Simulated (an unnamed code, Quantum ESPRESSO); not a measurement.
# KScSe2 (invented, CuAu-ordered zincblende type): band edges in two programs, part 2 of 4

Aim: do two plane-wave programs agree on the gap, masses and deformation potentials of KScSe2 (invented, CuAu-ordered zincblende type)?

Quantum ESPRESSO 7.5 and the unnamed code; DFT PBE, scalar-relativistic, plane waves, SG15 norm-conserving pseudopotentials (the session's first sound run).

So far, gap on the ground-state mesh (eV): step 2 (ground state, Quantum ESPRESSO) 2.28.

### 3. Bands over the whole zone, Quantum ESPRESSO

A mesh of 14×14×8 points at fixed density shows where the extrema lie and feeds the interpolation.

Input file nscf.in:

```
&control
  verbosity = 'high'
   calculation = 'nscf'
   prefix = 'x'
   outdir = './tmp'
   pseudo_dir = './pseudo'
/
&system
  nbnd = 26
   ibrav = 0
   nat = 4
   ntyp = 3
   ecutwfc = 60.0
   occupations = 'fixed'
/
&electrons
  diago_full_acc = .true.
  diago_thr_init = 1.0d-9
   conv_thr = 1.0d-12
   mixing_beta = 0.7
   electron_maxstep = 100
/
ATOMIC_SPECIES
 K      39.0983  K.upf
 Sc     44.9559  Sc.upf
 Se     78.9710  Se.upf
CELL_PARAMETERS angstrom
     4.312750582    0.000000000    0.000000000
     0.000000000    4.312750582    0.000000000
     0.000000000    0.000000000    7.646644266
ATOMIC_POSITIONS crystal
 K      0.000000000   0.000000000   0.000000000
 Sc     0.500000000   0.500000000   0.500000000
 Se     0.000000000   0.500000000   0.311434223
 Se     0.500000000   0.000000000   0.688565777
K_POINTS automatic
 14 14 8 0 0 0
```

Started as:

```
$ OMP_NUM_THREADS=1 mpirun -n 4 pw.x -nk 4 -in nscf.in > nscf.out
```

The program printed:

```text
[banner, memory and clock lines left out]
Program PWSCF v.7.5

     Atomic positions and unit cell read from directory:
     ./tmp/x.save/

     Message from routine setup:
     using ibrav=0 with symmetry is DISCOURAGED, use correct ibrav instead

     G-vector sticks info

     bravais-lattice index     =            0
     lattice parameter (alat)  =       8.1499  a.u.
     unit-cell volume          =     959.7899 (a.u.)^3
     number of atoms/cell      =            4
     number of atomic types    =            3
     number of electrons       =        32.00
     number of Kohn-Sham states=           26
     kinetic-energy cutoff     =      60.0000  Ry
     charge density cutoff     =     240.0000  Ry
     Exchange-correlation= PBE
                           (   1   4   3   4   0   0   0)

     celldm(1)=   8.149917  celldm(2)=   0.000000  celldm(3)=   0.000000
     celldm(4)=   0.000000  celldm(5)=   0.000000  celldm(6)=   0.000000

     crystal axes: (cart. coord. in units of alat)
               a(1) = (   1.000000   0.000000   0.000000 )
               a(2) = (   0.000000   1.000000   0.000000 )
               a(3) = (   0.000000   0.000000   1.773032 )

     reciprocal axes: (cart. coord. in units 2 pi/alat)
               b(1) = (  1.000000  0.000000  0.000000 )
               b(2) = (  0.000000  1.000000  0.000000 )
               b(3) = (  0.000000  0.000000  0.564006 )

     PseudoPot. # 1 for K  read from file:
     ./pseudo/K.upf
     Pseudo is Norm-conserving, Zval =  9.0
     Using radial grid of  602 points,  6 beta functions with:
                l(1) =   0
                l(2) =   0
                l(3) =   1
                l(4) =   1
                l(5) =   2
                l(6) =   2

     PseudoPot. # 2 for Sc read from file:
     ./pseudo/Sc.upf
     Pseudo is Norm-conserving, Zval = 11.0
     Using radial grid of  602 points,  6 beta functions with:
                l(1) =   0
                l(2) =   0
                l(3) =   1
                l(4) =   1
                l(5) =   2
                l(6) =   2

     PseudoPot. # 3 for Se read from file:
     ./pseudo/Se.upf
     Pseudo is Norm-conserving, Zval =  6.0
     Using radial grid of  602 points,  6 beta functions with:
                l(1) =   0
                l(2) =   0
                l(3) =   1
                l(4) =   1
                l(5) =   2
                l(6) =   2

     atomic species   valence    mass     pseudopotential
     K                 9.00    39.09830     K ( 1.00)
     Sc               11.00    44.95590     Sc( 1.00)
     Se                6.00    78.97100     Se( 1.00)

      8 Sym. Ops. (no inversion) found

   Cartesian axes

     site n.     atom                  positions (alat units)
         1        K      tau(   1) = (   0.0000000   0.0000000   0.0000000  )
         2        Sc     tau(   2) = (   0.5000000   0.5000000   0.8865159  )
         3        Se     tau(   3) = (   0.0000000   0.5000000   0.5521828  )
         4        Se     tau(   4) = (   0.5000000   0.0000000   1.2208491  )

   Crystallographic axes

     site n.     atom                  positions (cryst. coord.)
         1        K      tau(   1) = (  0.0000000  0.0000000  0.0000000  )
         2        Sc     tau(   2) = (  0.5000000  0.5000000  0.5000000  )
         3        Se     tau(   3) = (  0.0000000  0.5000000  0.3114342  )
         4        Se     tau(   4) = (  0.5000000  0.0000000  0.6885658  )

     number of k points=   180
                       cart. coord. in units 2pi/alat
        k(    1) = (   0.0000000   0.0000000   0.0000000), wk =   0.0012755
        k(    2) = (   0.0000000   0.0000000   0.0705007), wk =   0.0025510
        k(    3) = (   0.0000000   0.0000000   0.1410014), wk =   0.0025510
        k(    4) = (   0.0000000   0.0000000   0.2115021), wk =   0.0025510
        k(    5) = (   0.0000000   0.0000000  -0.2820028), wk =   0.0012755
        k(    6) = (   0.0000000   0.0714286   0.0000000), wk =   0.0051020
        [...]

                       cryst. coord.
        k(    1) = (   0.0000000   0.0000000   0.0000000), wk =   0.0012755
        k(    2) = (   0.0000000   0.0000000   0.1250000), wk =   0.0025510
        k(    3) = (   0.0000000   0.0000000   0.2500000), wk =   0.0025510
        k(    4) = (   0.0000000   0.0000000   0.3750000), wk =   0.0025510
        k(    5) = (   0.0000000   0.0000000  -0.5000000), wk =   0.0012755
        k(    6) = (   0.0000000   0.0714286   0.0000000), wk =   0.0051020
        [...]

     Dense  grid:    60191 G-vectors     FFT dimensions: (  45,  45,  72)

     The potential is recalculated from file :
     ./tmp/x.save/charge-density

     Starting wfcs are random

     Band Structure Calculation
     Davidson diagonalization with overlap

     Computing kpt #:     1  of    45 on this pool

     Computing kpt #:     2  of    45 on this pool

     Computing kpt #:     3  of    45 on this pool

     Computing kpt #:     4  of    45 on this pool

     Computing kpt #:     5  of    45 on this pool

     Computing kpt #:     6  of    45 on this pool

     Computing kpt #:     7  of    45 on this pool

     Computing kpt #:     8  of    45 on this pool

     Computing kpt #:     9  of    45 on this pool

     Computing kpt #:    10  of    45 on this pool

     Computing kpt #:    11  of    45 on this pool

     Computing kpt #:    12  of    45 on this pool

     Computing kpt #:    13  of    45 on this pool

     Computing kpt #:    14  of    45 on this pool

     Computing kpt #:    15  of    45 on this pool

     Computing kpt #:    16  of    45 on this pool

[...]
c_bands:  1 eigenvalues not converged

[...]
c_bands:  1 eigenvalues not converged

[...]
Computing kpt #:    38  of    45 on this pool

     Computing kpt #:    39  of    45 on this pool

     Computing kpt #:    40  of    45 on this pool

     Computing kpt #:    41  of    45 on this pool

     Computing kpt #:    42  of    45 on this pool

     Computing kpt #:    43  of    45 on this pool

     Computing kpt #:    44  of    45 on this pool

     Computing kpt #:    45  of    45 on this pool

     ethr =  1.00E-09,  avg # of iterations = 59.6

     End of band structure calculation

          k = 0.0000 0.0000 0.0000 (  7535 PWs)   bands (ev):

   -46.2650 -26.6663 -24.9315 -24.8250 -24.8250 -10.2020 -10.1822 -10.1822
    -8.4706  -7.9884   0.6814   1.4573   1.4573   1.5391   2.7074   2.7074
     5.4152   5.5368   5.6006   6.1869   7.2081   7.2081   8.0498   8.4447
    10.3912  10.8134

          k = 0.0000 0.0000 0.0705 (  7511 PWs)   bands (ev):

   -46.2650 -26.6663 -24.9315 -24.8250 -24.8250 -10.2039 -10.1822 -10.1822
    -8.4546  -8.0032   0.7057   1.4579   1.4579   1.4981   2.7054   2.7054
     5.3960   5.5811   5.6007   6.2772   7.2190   7.2190   7.9133   8.5859
    10.1682  10.7255

          k = 0.0000 0.0000 0.1410 (  7484 PWs)   bands (ev):

   -46.2650 -26.6663 -24.9315 -24.8250 -24.8250 -10.2086 -10.1822 -10.1822
    -8.4109  -8.0439   0.7758   1.3890   1.4596   1.4596   2.7003   2.7003
     5.3607   5.6010   5.6873   6.5154   7.2459   7.2459   7.6932   8.8098
     9.6934  10.5136

          k = 0.0000 0.0000 0.2115 (  7512 PWs)   bands (ev):

   -46.2650 -26.6663 -24.9315 -24.8250 -24.8250 -10.2133 -10.1822 -10.1822
    -8.3544  -8.0976   0.8803   1.2472   1.4612   1.4612   2.6953   2.6953
     5.3356   5.6013   5.7929   6.8326   7.2735   7.2735   7.4735   8.9897
     9.2520  10.3094

     [... levels at further points cut ...]
          k =-0.5000-0.5000-0.2820 (  7568 PWs)   bands (ev):

   -46.2638 -26.6573 -24.9256 -24.8433 -24.8433 -10.2938 -10.2938 -10.0989
    -7.9855  -7.9855   0.4712   1.1220   1.2308   1.9876   1.9876   2.1921
     4.9847   4.9847   5.6366   5.7311   6.3525   8.2885   8.4814   8.4814
    10.4102  10.4102

     highest occupied, lowest unoccupied level (ev):     2.7074    4.9847

     XML data file, pseudopotentials, collected wavefunctions
```

Numbers from this step:

```
gap on the band mesh : 2.277 eV
```

### 4. Effective masses, Quantum ESPRESSO

Central differences along 13 directions give the curvature at each extremum. Two step lengths are used, which the caption names.

bands.in, as its differences from nscf.in of step 3:

```diff
@@ -2,3 +2,3 @@
   verbosity = 'high'
-   calculation = 'nscf'
+   calculation = 'bands'
    prefix = 'x'
@@ -35,3 +35,12 @@
  Se     0.500000000   0.000000000   0.688565777
-K_POINTS automatic
- 14 14 8 0 0 0
+K_POINTS crystal
+ 212
+  -0.500000000 -0.500000000 -0.500000000 1
+  -0.472544177 -0.500000000 -0.500000000 1
+  -0.500000000 -0.472544177 -0.500000000 1
+  -0.500000000 -0.500000000 -0.451319951 1
+  -0.480585801 -0.480585801 -0.500000000 1
+  -0.480585801 -0.519414199 -0.500000000 1
+  -0.480585801 -0.500000000 -0.465578007 1
+  -0.480585801 -0.500000000 -0.534421993 1
+      [... 204 more points cut here ...]
```

Started as:

```
$ OMP_NUM_THREADS=1 mpirun -n 4 pw.x -nk 4 -in bands.in > bands.out
```

The program printed:

```text
[banner, memory and clock lines left out]
Program PWSCF v.7.5

     Atomic positions and unit cell read from directory:
     ./tmp/x.save/

     Message from routine setup:
     using ibrav=0 with symmetry is DISCOURAGED, use correct ibrav instead

     G-vector sticks info

     bravais-lattice index     =            0
     lattice parameter (alat)  =       8.1499  a.u.
     unit-cell volume          =     959.7899 (a.u.)^3
     number of atoms/cell      =            4
     number of atomic types    =            3
     number of electrons       =        32.00
     number of Kohn-Sham states=           26
     kinetic-energy cutoff     =      60.0000  Ry
     charge density cutoff     =     240.0000  Ry
     Exchange-correlation= PBE
                           (   1   4   3   4   0   0   0)

     celldm(1)=   8.149917  celldm(2)=   0.000000  celldm(3)=   0.000000
     celldm(4)=   0.000000  celldm(5)=   0.000000  celldm(6)=   0.000000

     crystal axes: (cart. coord. in units of alat)
               a(1) = (   1.000000   0.000000   0.000000 )
               a(2) = (   0.000000   1.000000   0.000000 )
               a(3) = (   0.000000   0.000000   1.773032 )

     reciprocal axes: (cart. coord. in units 2 pi/alat)
               b(1) = (  1.000000  0.000000  0.000000 )
               b(2) = (  0.000000  1.000000  0.000000 )
               b(3) = (  0.000000  0.000000  0.564006 )

     PseudoPot. # 1 for K  read from file:
     ./pseudo/K.upf
     Pseudo is Norm-conserving, Zval =  9.0
     Using radial grid of  602 points,  6 beta functions with:
                l(1) =   0
                l(2) =   0
                l(3) =   1
                l(4) =   1
                l(5) =   2
                l(6) =   2

     PseudoPot. # 2 for Sc read from file:
     ./pseudo/Sc.upf
     Pseudo is Norm-conserving, Zval = 11.0
     Using radial grid of  602 points,  6 beta functions with:
                l(1) =   0
                l(2) =   0
                l(3) =   1
                l(4) =   1
                l(5) =   2
                l(6) =   2

     PseudoPot. # 3 for Se read from file:
     ./pseudo/Se.upf
     Pseudo is Norm-conserving, Zval =  6.0
     Using radial grid of  602 points,  6 beta functions with:
                l(1) =   0
                l(2) =   0
                l(3) =   1
                l(4) =   1
                l(5) =   2
                l(6) =   2

     atomic species   valence    mass     pseudopotential
     K                 9.00    39.09830     K ( 1.00)
     Sc               11.00    44.95590     Sc( 1.00)
     Se                6.00    78.97100     Se( 1.00)

      8 Sym. Ops. (no inversion) found

   Cartesian axes

     site n.     atom                  positions (alat units)
         1        K      tau(   1) = (   0.0000000   0.0000000   0.0000000  )
         2        Sc     tau(   2) = (   0.5000000   0.5000000   0.8865159  )
         3        Se     tau(   3) = (   0.0000000   0.5000000   0.5521828  )
         4        Se     tau(   4) = (   0.5000000   0.0000000   1.2208491  )

   Crystallographic axes

     site n.     atom                  positions (cryst. coord.)
         1        K      tau(   1) = (  0.0000000  0.0000000  0.0000000  )
         2        Sc     tau(   2) = (  0.5000000  0.5000000  0.5000000  )
         3        Se     tau(   3) = (  0.0000000  0.5000000  0.3114342  )
         4        Se     tau(   4) = (  0.5000000  0.0000000  0.6885658  )

     number of k points=   212
                       cart. coord. in units 2pi/alat
        k(    1) = (  -0.5000000  -0.5000000  -0.2820028), wk =   0.0094340
        k(    2) = (  -0.4725442  -0.5000000  -0.2820028), wk =   0.0094340
        k(    3) = (  -0.5000000  -0.4725442  -0.2820028), wk =   0.0094340
        k(    4) = (  -0.5000000  -0.5000000  -0.2545470), wk =   0.0094340
        k(    5) = (  -0.4805858  -0.4805858  -0.2820028), wk =   0.0094340
        k(    6) = (  -0.4805858  -0.5194142  -0.2820028), wk =   0.0094340
        [...]

                       cryst. coord.
        k(    1) = (  -0.5000000  -0.5000000  -0.5000000), wk =   0.0094340
        k(    2) = (  -0.4725442  -0.5000000  -0.5000000), wk =   0.0094340
        k(    3) = (  -0.5000000  -0.4725442  -0.5000000), wk =   0.0094340
        k(    4) = (  -0.5000000  -0.5000000  -0.4513200), wk =   0.0094340
        k(    5) = (  -0.4805858  -0.4805858  -0.5000000), wk =   0.0094340
        k(    6) = (  -0.4805858  -0.5194142  -0.5000000), wk =   0.0094340
        [...]

     Dense  grid:    60191 G-vectors     FFT dimensions: (  45,  45,  72)

     The potential is recalculated from file :
     ./tmp/x.save/charge-density

     Starting wfcs are random

     Band Structure Calculation
     Davidson diagonalization with overlap

     Computing kpt #:     1  of    53 on this pool

     Computing kpt #:     2  of    53 on this pool

     Computing kpt #:     3  of    53 on this pool

     Computing kpt #:     4  of    53 on this pool

     Computing kpt #:     5  of    53 on this pool

     Computing kpt #:     6  of    53 on this pool

     Computing kpt #:     7  of    53 on this pool

     Computing kpt #:     8  of    53 on this pool

     Computing kpt #:     9  of    53 on this pool

     Computing kpt #:    10  of    53 on this pool

     Computing kpt #:    11  of    53 on this pool

     Computing kpt #:    12  of    53 on this pool

     Computing kpt #:    13  of    53 on this pool

     Computing kpt #:    14  of    53 on this pool

     Computing kpt #:    15  of    53 on this pool

     Computing kpt #:    16  of    53 on this pool

[...]
Computing kpt #:    46  of    53 on this pool

     Computing kpt #:    47  of    53 on this pool

     Computing kpt #:    48  of    53 on this pool

     Computing kpt #:    49  of    53 on this pool

     Computing kpt #:    50  of    53 on this pool

     Computing kpt #:    51  of    53 on this pool

     Computing kpt #:    52  of    53 on this pool

     Computing kpt #:    53  of    53 on this pool

     ethr =  1.00E-09,  avg # of iterations = 64.1

     End of band structure calculation

          k =-0.5000-0.5000-0.2820 (  7568 PWs)   bands (ev):

   -46.2638 -26.6573 -24.9256 -24.8433 -24.8433 -10.2938 -10.2938 -10.0989
    -7.9855  -7.9855   0.4712   1.1220   1.2308   1.9876   1.9876   2.1921
     4.9847   4.9847   5.6366   5.7311   6.3525   8.2885   8.4814   8.4814
    10.4102  10.4102

          k =-0.4725-0.5000-0.2820 (  7576 PWs)   bands (ev):

   -46.2638 -26.6574 -24.9256 -24.8433 -24.8432 -10.2939 -10.2930 -10.0992
    -7.9867  -7.9861   0.4731   1.1247   1.2309   1.9813   1.9821   2.1985
     4.9860   4.9904   5.6423   5.7416   6.3527   8.2798   8.4845   8.4871
    10.3689  10.4123

          k =-0.5000-0.4725-0.2820 (  7576 PWs)   bands (ev):

   -46.2638 -26.6574 -24.9256 -24.8433 -24.8432 -10.2939 -10.2930 -10.0992
    -7.9867  -7.9861   0.4731   1.1247   1.2309   1.9813   1.9821   2.1985
     4.9860   4.9904   5.6423   5.7416   6.3527   8.2798   8.4845   8.4871
    10.3689  10.4123

          k =-0.5000-0.5000-0.2545 (  7588 PWs)   bands (ev):

   -46.2638 -26.6573 -24.9256 -24.8433 -24.8433 -10.2938 -10.2938 -10.0989
    -7.9855  -7.9855   0.4694   1.1176   1.2332   1.9874   1.9874   2.1994
     4.9847   4.9847   5.6345   5.7366   6.3477   8.2698   8.4772   8.4772
    10.4224  10.4224

     [... levels at further points cut ...]
          k =-0.4683-0.5317-0.0317 (  7527 PWs)   bands (ev):

   -46.2638 -26.6574 -24.9256 -24.8431 -24.8431 -10.2930 -10.2930 -10.0995
    -7.9899  -7.9852   0.4103   0.9784   1.3245   1.9692   1.9764   2.4689
     4.9888   5.0010   5.6218   5.9563   6.1512   7.6128   8.3448   8.3512
    10.6347  10.9447

     XML data file, pseudopotentials, collected wavefunctions
```

This step gave:

| Item | Value |
| --- | --- |
| gap | 2.277 eV |
| least direct gap at the extrema | 2.509 eV |

Principal masses from central differences at 0.008 and 0.03 1/Å; none where several bands meet, where no mass tensor could be fitted or where the gap at the point is too small for a parabola; 0.04 and 0.08 1/Å away from Γ, extrapolated to zero step, since the plane-wave count jumps with k. Band extrema:

| band | point | k1 | k2 | k3 | valleys in the zone | degeneracy | E - E_VBM (eV) | direct gap there (eV) | m1 (m_e) | m2 (m_e) | m3 (m_e) | DOS mass of one valley (m_e) | conductivity mass (m_e) | non-parabolicity (1/eV) |
| --- | --- | --- | --- | --- | --- | --- | --- | --- | --- | --- | --- | --- | --- | --- |
| conduction | A | -0.5 | -0.5 | -0.5 | 1 | 2 | 2.277 | 2.792 | - | - | - | - | - | - |
| conduction | Z | 0 | 0 | -0.5 | 1 | 1 | 2.62 | 2.634 | 3.1 | 3.1 | 4.85 | 3.6 | 3.52 | - |
| valence | Γ | 0 | 0 | 0 | 1 | 2 | 0 | 2.708 | - | - | - | - | - | - |
| valence | M | -0.5 | -0.5 | 0 | 1 | 1 | -0.23 | 2.509 | 0.972 | 24.7 | 24.7 | 8.4 | 2.7 | - |

Cartesian directions of the cell. Directional masses, by row:

| band | point | branch from the edge | offset from the edge (eV) | m along 100 (m_e) | m along 010 (m_e) | m along 001 (m_e) | m along 110 (m_e) | m along 101 (m_e) | m along 011 (m_e) | m along 111 (m_e) |
| --- | --- | --- | --- | --- | --- | --- | --- | --- | --- | --- |
| conduction | A | 1 | 0 | 4.85 | 4.85 | - | 2.52 | 9.45 | 9.45 | 3.76 |
| conduction | A | 2 | 0 | 1.06 | 1.06 | - | 1.32 | 2.09 | 2.09 | 1.97 |
| conduction | Z | 1 | 0 | 3.1 | 3.1 | 4.86 | 3.1 | 3.78 | 3.78 | 3.52 |
| valence | Γ | 1 | 0 | 15.7 | 15.7 | 18.4 | 3.16 | 17 | 17 | 4.37 |
| valence | Γ | 2 | 0 | 0.489 | 0.489 | 18.4 | 0.558 | 0.956 | 0.956 | 0.828 |
| valence | M | 1 | 0 | 24.6 | 24.6 | 0.972 | 24.7 | 1.87 | 1.87 | 2.7 |

The refined gap is 2.277 eV, within a few meV of the value on the ground-state mesh.

[end of part 2 of 4]

[Launcher and loader lines and one remark on files are left out of these logs.]

[Logs are printed without paths, hosts, clocks, repeated set-up lines and the standing remarks that a program may print on its own settings, such as how far it seeks lower states.]

[Hosts, paths, dates, database ids (printed as entryN), source tags and the programs' standing remarks are cut or masked in the printed files.]
